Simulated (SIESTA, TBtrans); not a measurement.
## Transport through two Mo(110) faces with their outer planes 2.6 Å apart, first of a series

How does the conductance change along a series of junctions, the first being two Mo(110) faces with their outer planes 2.6 Å apart? The current runs along the third cell vector; the first and last atoms are layers of the leads.

Main program and level: SIESTA 5.4.2 and TBtrans 5.4.2; PBE, numerical atomic orbitals (DZP), PseudoDojo norm-conserving files converted to PSML; Green functions with half-infinite leads, in the first sound run; inputs show where later runs differ.

## (1) Starting point

The cell holds 12 atoms: 12 Mo. Its edges and angles: a = 3.160 Å, b = 2.737 Å, c = 27.179 Å, α = 90.0°, β = 90.0°, γ = 54.7°. Regions: left electrode layer, 4 atoms (4 Mo); scattering region, 4 atoms (4 Mo); right electrode layer, 4 atoms (4 Mo). The structure's axis is c.

Structure file:

```
Mo
1.0
     3.16000    0.00000    0.00000
     1.58000    2.23446    0.00000
     0.00000    0.00000   27.17903
Mo
12
Direct
  0.00000 0.00000 0.04111
  0.50000 0.00000 0.12332
  0.00000 0.00000 0.20553
  0.50000 0.00000 0.28774
  0.00000 0.00000 0.36996
  0.50000 0.00000 0.45217
  0.00000 0.00000 0.54783
  0.50000 0.00000 0.63004
  0.00000 0.00000 0.71226
  0.50000 0.00000 0.79447
  0.00000 0.00000 0.87668
  0.50000 0.00000 0.95889
```

## (2) Bulk run of the lead

The half-infinite leads enter through self-energies, which come from the Hamiltonian of one bulk principal layer. This run also gives the lead's Fermi level, to which the junction is matched.

ELEC.fdf

```
SystemLabel ELEC
NumberOfAtoms 4
NumberOfSpecies 1
%block ChemicalSpeciesLabel
  1 42 Mo
%endblock ChemicalSpeciesLabel
LatticeConstant 1.0 Ang
%block LatticeVectors
  3.160000 0.000000 0.000000
  1.580000 2.234457 0.000000
  0.000000 0.000000 8.937830
%endblock LatticeVectors
AtomicCoordinatesFormat Ang
%block AtomicCoordinatesAndAtomicSpecies
  0.000000 0.000000 1.117229 1
  1.580000 0.000000 3.351686 1
  0.000000 0.000000 5.586144 1
  1.580000 0.000000 7.820601 1
%endblock AtomicCoordinatesAndAtomicSpecies
XC.Functional GGA
XC.Authors PBE
PAO.BasisSize DZP
PAO.EnergyShift 0.01 Ry
PAO.SplitNorm 0.15
Mesh.Cutoff 300 Ry
ElectronicTemperature 300 K
Spin non-polarized
MaxSCFIterations 200
SCF.MustConverge true
SCF.DM.Tolerance 0.0001
SCF.H.Tolerance 0.001 eV
SCF.Mixer.Method Pulay
SCF.Mixer.Weight 0.05
SCF.Mixer.History 10
WriteMullikenPop 1
%block kgrid.MonkhorstPack
  8 0 0 0.0
  0 10 0 0.0
  0 0 12 0.0
%endblock kgrid.MonkhorstPack
Diag.ParallelOverK true
TS.HS.Save true
TS.DE.Save true
```

Started as:

```sh
$ OMP_NUM_THREADS=1 mpirun -n 4 siesta ELEC.fdf > s0.lead.out
```

Log:

```text
[set-up: chosen lines alone; mixer, timer, moment and ruler lines and repeats of a warning are left out throughout]
                           *  WELCOME TO SIESTA  *
reinit: Reading from file ELEC.fdf
reinit: System Label: ELEC
Semicore shell(s) with  8 electrons included in the valence for Mo
%block PAO.Basis                 # Define Basis set
# WARNING: This information might be incomplete!
Mo                    5                    # Species label, number of l-shells
 n=4   0   1                         # n, l, Nzeta
   2.931
   1.000
 n=5   0   2                         # n, l, Nzeta
   7.780      5.825
   1.000      1.000
 n=4   1   1                         # n, l, Nzeta
   3.346
   1.000
 n=5   1   1                         # n, l, Nzeta
   7.780
   1.000
 n=4   2   2                         # n, l, Nzeta
   5.681      3.889
   1.000      1.000
%endblock PAO.Basis
siesta: System type = bulk
initatomlists: Number of atoms, orbitals, and projectors:      4    76    72
redata: Spin configuration                          = none
redata: Mesh Cutoff                                 =   300.0000 Ry
redata: Max. number of SCF Iter                     =      200
Total number of electrons:    56.000000
siesta: k-grid: Number of k-points = 529
Attempting to read DM from file... Failed...
InitMesh: MESH = 32 x 30 x 100 = 96000
InitMesh: Mesh cutoff (required, used) =   300.000   345.970 Ry
[...]
iscf     Eharris(eV)        E_KS(eV)     FreeEng(eV)     dDmax    Ef(eV) dHmax(eV)
   scf:    1    -7614.067825    -7641.049823    -7641.054022  0.473003 -1.880063  6.662324
   scf:    2    -7642.676586    -7641.870881    -7641.875168  0.042832 -2.014573  6.099003
   scf:    3    -7648.388818    -7646.205246    -7646.211877  0.387533 -3.419930  0.266719
   scf:    4    -7646.157909    -7646.197482    -7646.204478  0.039486 -3.256464  0.482741
   scf:    5    -7646.233333    -7646.219256    -7646.226161  0.019475 -3.399008  0.040469
   scf:    6    -7646.219593    -7646.219432    -7646.226320  0.001148 -3.393325  0.035384
   scf:    7    -7646.219641    -7646.219556    -7646.226433  0.001450 -3.403301  0.004439
   scf:    8    -7646.219561    -7646.219559    -7646.226435  0.000186 -3.404889  0.000194
   scf:    9    -7646.219560    -7646.219559    -7646.226435  0.000019 -3.404935  0.000077
SCF Convergence by DM+H criterion
max |DM_out - DM_in|         :     0.0000191672
max |H_out - H_in|      (eV) :     0.0000765670
SCF cycle converged after 9 iterations
[...]
siesta: E_KS(eV) =            -7646.2196
[...]
Max    0.000004    constrained
[...]
siesta: Final energy (eV):
siesta:  Band Struct. =   -1598.676998
siesta:       Kinetic =    2410.865648
siesta:       Hartree =     966.072517
siesta:         Edftu =       0.000000
siesta:       Eso     =       0.000000
siesta:    Ext. field =       0.000000
siesta:         Exch. =   -1033.778762
siesta:         Corr. =     -86.353257
siesta:     Bulk bias =       0.000000
siesta:   Exch.-corr. =   -1120.132020
siesta:  Ion-electron =   -4779.811153
siesta:       Ion-ion =   -5123.214552
siesta:       Ekinion =       0.000000
siesta: D3 dispersion =       0.000000
siesta:         Total =   -7646.219559
siesta:         Fermi =      -3.404935
[...]
WARNING: BASIS_ENTHALPY and BASIS_HARRIS_ENTHALPY files are deprecated. They will be removed in future releases.
[...]
Mulliken Atomic Populations:
Atom #   charge [q] valence [e]  Species
     1     0.000000   14.000000  Mo
     2    -0.000000   14.000000  Mo
     3     0.000000   14.000000  Mo
     4    -0.000000   14.000000  Mo
--------------------
 Total     0.000000
[...]
Job completed
Job completed
```

Run time: 16 s. Hardware: 4 MPI ranks of Arm Neoverse V1, shared host; peak memory 0.74 GiB.

This step gave:

```
free energy                                    : -7646.2264 eV
Fermi energy                                   : -3.405 eV
orbitals                                       : 76
largest coupling past the next principal layer : 0 eV
```

SIESTA lists orbital radii in bohr. The longest on the lead's atoms, 7.78 bohr, is 4.12 Å, so two such orbitals overlap up to 8.23 Å; the nearest atoms of layers two apart are 11.28 Å apart. The projectors of the pseudopotentials let the Hamiltonian reach a little farther than the overlap.

A principal layer may touch only the next one. The stored Hamiltonian has no element past the next layer.

## (3) The junction at zero bias, case gap 2.6 Å

This step: PBE, numerical atomic orbitals (DZP), PseudoDojo norm-conserving files converted to PSML; periodic run of the junction (SIESTA 5.4.2).

The junction runs as a periodic cell, and its Hamiltonian is saved for the transmission.

DEV.fdf

```
SystemLabel DEV
NumberOfAtoms 12
NumberOfSpecies 1
%block ChemicalSpeciesLabel
  1 42 Mo
%endblock ChemicalSpeciesLabel
LatticeConstant 1.0 Ang
%block LatticeVectors
  3.160000 0.000000 0.000000
  1.580000 2.234457 0.000000
  0.000000 0.000000 27.179032
%endblock LatticeVectors
AtomicCoordinatesFormat Ang
%block AtomicCoordinatesAndAtomicSpecies
  0.000000 0.000000 1.117229 1
  1.580000 0.000000 3.351686 1
  0.000000 0.000000 5.586144 1
  1.580000 0.000000 7.820601 1
  0.000000 0.000000 10.055058 1
  1.580000 0.000000 12.289516 1
  0.000000 0.000000 14.889516 1
  1.580000 0.000000 17.123973 1
  0.000000 0.000000 19.358431 1
  1.580000 0.000000 21.592888 1
  0.000000 0.000000 23.827346 1
  1.580000 0.000000 26.061803 1
%endblock AtomicCoordinatesAndAtomicSpecies
XC.Functional GGA
XC.Authors PBE
PAO.BasisSize DZP
PAO.EnergyShift 0.01 Ry
PAO.SplitNorm 0.15
Mesh.Cutoff 300 Ry
ElectronicTemperature 300 K
Spin non-polarized
MaxSCFIterations 200
SCF.MustConverge true
SCF.DM.Tolerance 0.0001
SCF.H.Tolerance 0.001 eV
SCF.Mixer.Method Pulay
SCF.Mixer.Weight 0.05
SCF.Mixer.History 10
WriteMullikenPop 1
%block kgrid.MonkhorstPack
  8 0 0 0.0
  0 10 0 0.0
  0 0 2 0.0
%endblock kgrid.MonkhorstPack
%block TS.Elecs
  Left
  Right
%endblock TS.Elecs
%block TS.Elec.Left
  HS ELEC.TSHS
  DM-init bulk
  chemical-potential Left
  semi-inf-direction -A3
  electrode-position 1
  bulk true
  Eta 0.0001 eV
  Out-of-core true
  tbt.Out-of-core false
%endblock TS.Elec.Left
%block TS.Elec.Right
  HS ELEC.TSHS
  DM-init bulk
  chemical-potential Right
  semi-inf-direction +A3
  electrode-position end -1
  bulk true
  Eta 0.0001 eV
  Out-of-core true
  tbt.Out-of-core false
%endblock TS.Elec.Right
%block TS.ChemPots
  Left
  Right
%endblock TS.ChemPots
%block TS.ChemPot.Left
  mu V/2
  contour.eq
    begin
      C-Left
      T-Left
    end
%endblock TS.ChemPot.Left
%block TS.Contour.C-Left
  part circle
  from -80.0 eV + V/2 to -10 kT + V/2
  points 40
  method g-legendre
%endblock TS.Contour.C-Left
%block TS.Contour.T-Left
  part tail
  from prev to inf
  points 10
  method g-fermi
%endblock TS.Contour.T-Left
%block TS.ChemPot.Right
  mu -V/2
  contour.eq
    begin
      C-Right
      T-Right
    end
%endblock TS.ChemPot.Right
%block TS.Contour.C-Right
  part circle
  from -80.0 eV - V/2 to -10 kT - V/2
  points 40
  method g-legendre
%endblock TS.Contour.C-Right
%block TS.Contour.T-Right
  part tail
  from prev to inf
  points 10
  method g-fermi
%endblock TS.Contour.T-Right
TS.Elecs.Neglect.Principal true
TS.Contours.Eq.Pole 2.5 eV
%block TS.Contours.nEq
  neq
%endblock TS.Contours.nEq
%block TS.Contour.nEq.neq
  part line
  from -|V|/2 - 5 kT to |V|/2 + 5 kT
  delta 0.02 eV
  method mid-rule
%endblock TS.Contour.nEq.neq
Diag.ParallelOverK true
SaveElectrostaticPotential true
DM.UseSaveDM true
SolutionMethod diagon
TS.HS.Save true
```

Started as:

```sh
$ OMP_NUM_THREADS=1 mpirun -n 4 siesta DEV.fdf > s0.scf0.out
```

Log:

```text
[set-up: chosen lines alone; mixer, timer, moment and ruler lines and repeats of a warning are left out throughout]
                           *  WELCOME TO SIESTA  *
reinit: Reading from file DEV.fdf
reinit: System Label: DEV
Semicore shell(s) with  8 electrons included in the valence for Mo
# WARNING: This information might be incomplete!
siesta: System type = bulk
initatomlists: Number of atoms, orbitals, and projectors:     12   228   216
redata: Spin configuration                          = none
redata: Mesh Cutoff                                 =   300.0000 Ry
redata: Max. number of SCF Iter                     =      200
Total number of electrons:   168.000000
siesta: k-grid: Number of k-points = 93
Attempting to read DM from file... Failed...
InitMesh: MESH = 32 x 30 x 300 = 288000
InitMesh: Mesh cutoff (required, used) =   300.000   336.726 Ry
[...]
iscf     Eharris(eV)        E_KS(eV)     FreeEng(eV)     dDmax    Ef(eV) dHmax(eV)
   scf:    1   -22843.338565   -22922.243890   -22922.256136  0.472069 -1.860381 10.078693
   scf:    2   -22920.469520   -22922.884984   -22922.898522  0.077338 -1.996803 17.491757
   scf:    3   -22925.725166   -22925.301941   -22925.315074  0.040560 -2.020411  6.224641
   scf:    4   -22942.357429   -22934.488843   -22934.508196  0.205050 -2.651604  4.182050
   scf:    5   -22940.197971   -22938.247777   -22938.268928  0.198708 -3.351486  1.428368
   scf:    6   -22938.145116   -22938.266951   -22938.288224  0.008153 -3.355386  1.449825
   scf:    7   -22936.518723   -22937.777939   -22937.799010  0.035127 -3.433271  5.797066
   scf:    8   -22938.429174   -22938.162649   -22938.183834  0.011926 -3.408605  2.957760
   scf:    9   -22936.893703   -22937.969336   -22937.990723  0.034155 -3.339715  4.858853
   scf:   10   -22938.289265   -22938.146891   -22938.168148  0.006679 -3.355597  3.226441
   scf:   11   -22938.015930   -22938.084844   -22938.106176  0.003089 -3.361553  3.951487
   scf:   12   -22938.346428   -22938.310066   -22938.331334  0.016024 -3.400939  0.416647
   scf:   13   -22938.311437   -22938.312478   -22938.333725  0.003154 -3.406429  0.084642
   scf:   14   -22938.312702   -22938.312688   -22938.333949  0.000594 -3.409652  0.038780
   scf:   15   -22938.312728   -22938.312721   -22938.333984  0.000282 -3.410811  0.012241
   scf:   16   -22938.312745   -22938.312736   -22938.334004  0.000215 -3.412190  0.009920
   scf:   17   -22938.312772   -22938.312756   -22938.334024  0.000193 -3.412743  0.005781
   scf:   18   -22938.312781   -22938.312770   -22938.334040  0.000297 -3.413527  0.004270
   scf:   19   -22938.312771   -22938.312771   -22938.334040  0.000046 -3.413531  0.006290
   scf:   20   -22938.312773   -22938.312773   -22938.334041  0.000094 -3.413270  0.001563
   scf:   21   -22938.312774   -22938.312773   -22938.334042  0.000024 -3.413233  0.001561
   scf:   22   -22938.312777   -22938.312775   -22938.334042  0.000056 -3.413137  0.001176
   scf:   23   -22938.312776   -22938.312775   -22938.334042  0.000016 -3.413171  0.000941
SCF Convergence by DM+H criterion
max |DM_out - DM_in|         :     0.0000160916
max |H_out - H_in|      (eV) :     0.0009405558
SCF cycle converged after 23 iterations
[...]
siesta: E_KS(eV) =           -22938.3128
[...]
Max    1.306442    constrained
[...]
siesta: Final energy (eV):
siesta:  Band Struct. =   -4794.803311
siesta:       Kinetic =    7227.439574
siesta:       Hartree =    3074.607675
siesta:         Edftu =       0.000000
siesta:       Eso     =       0.000000
siesta:    Ext. field =       0.000000
siesta:         Exch. =   -3099.545040
siesta:         Corr. =    -258.704970
siesta:     Bulk bias =       0.000000
siesta:   Exch.-corr. =   -3358.250009
siesta:  Ion-electron =  -14688.710343
siesta:       Ion-ion =  -15193.399671
siesta:       Ekinion =       0.000000
siesta: D3 dispersion =       0.000000
siesta:         Total =  -22938.312775
siesta:         Fermi =      -3.413171
siesta: Atomic forces (eV/Ang):
siesta:      1   -0.000000    0.000000   -0.048328
siesta:      2   -0.000000    0.000000    0.012054
siesta:      3   -0.000000    0.000000   -0.004984
siesta:      4   -0.000000    0.000000    0.033585
siesta:      5   -0.000000   -0.000000    0.137812
siesta:      6   -0.000000   -0.000000    1.306421
siesta:      7   -0.000000    0.000000   -1.306442
siesta:      8    0.000000   -0.000000   -0.137807
siesta:      9   -0.000000   -0.000000   -0.033586
siesta:     10   -0.000000    0.000000    0.004992
siesta:     11    0.000000   -0.000000   -0.012049
siesta:     12    0.000000   -0.000000    0.048328
siesta: ----------------------------------------
siesta:    Tot   -0.000000   -0.000000   -0.000003
[...]
WARNING: BASIS_ENTHALPY and BASIS_HARRIS_ENTHALPY files are deprecated. They will be removed in future releases.
[...]
Mulliken Atomic Populations:
Atom #   charge [q] valence [e]  Species
     1     0.000520   13.999480  Mo
     2    -0.000699   14.000699  Mo
     3     0.000996   13.999004  Mo
     4    -0.000066   14.000066  Mo
     5     0.001494   13.998506  Mo
     6    -0.002244   14.002244  Mo
     7    -0.002245   14.002245  Mo
     8     0.001493   13.998507  Mo
     9    -0.000067   14.000067  Mo
    10     0.000996   13.999004  Mo
    11    -0.000699   14.000699  Mo
    12     0.000520   13.999480  Mo
--------------------
 Total    -0.000000
[...]
Job completed
Job completed
```

Wall time 68 s (4 MPI ranks); peak memory 1 GiB.

This step gave:

* free energy: -22938.3340 eV
* Fermi energy: -3.413 eV
* orbitals: 228
* lead step: -0.001776 eV

This run is periodic; the leads' self-energies come in only at the next step. Counted from each run's Fermi level, the end layer's on-site energies lie 0.0018 eV from those of the bulk electrode, a small step on average. The largest force on an atom between the electrode layers is 1.3 eV/Å, so this geometry lies well off its minimum at this level.

(Continued in part 2 of 3.)

[Logs are printed without paths, hosts, clocks, repeated set-up lines and the standing remarks that a program may print on its own settings, such as how far it seeks lower states.]

[Hosts, paths, dates, database ids (printed as entryN), source tags and the programs' standing remarks are cut or masked in the printed files.]

[The hand estimate by Mott's formula is printed only where it lies within 25 % of the full integral.]
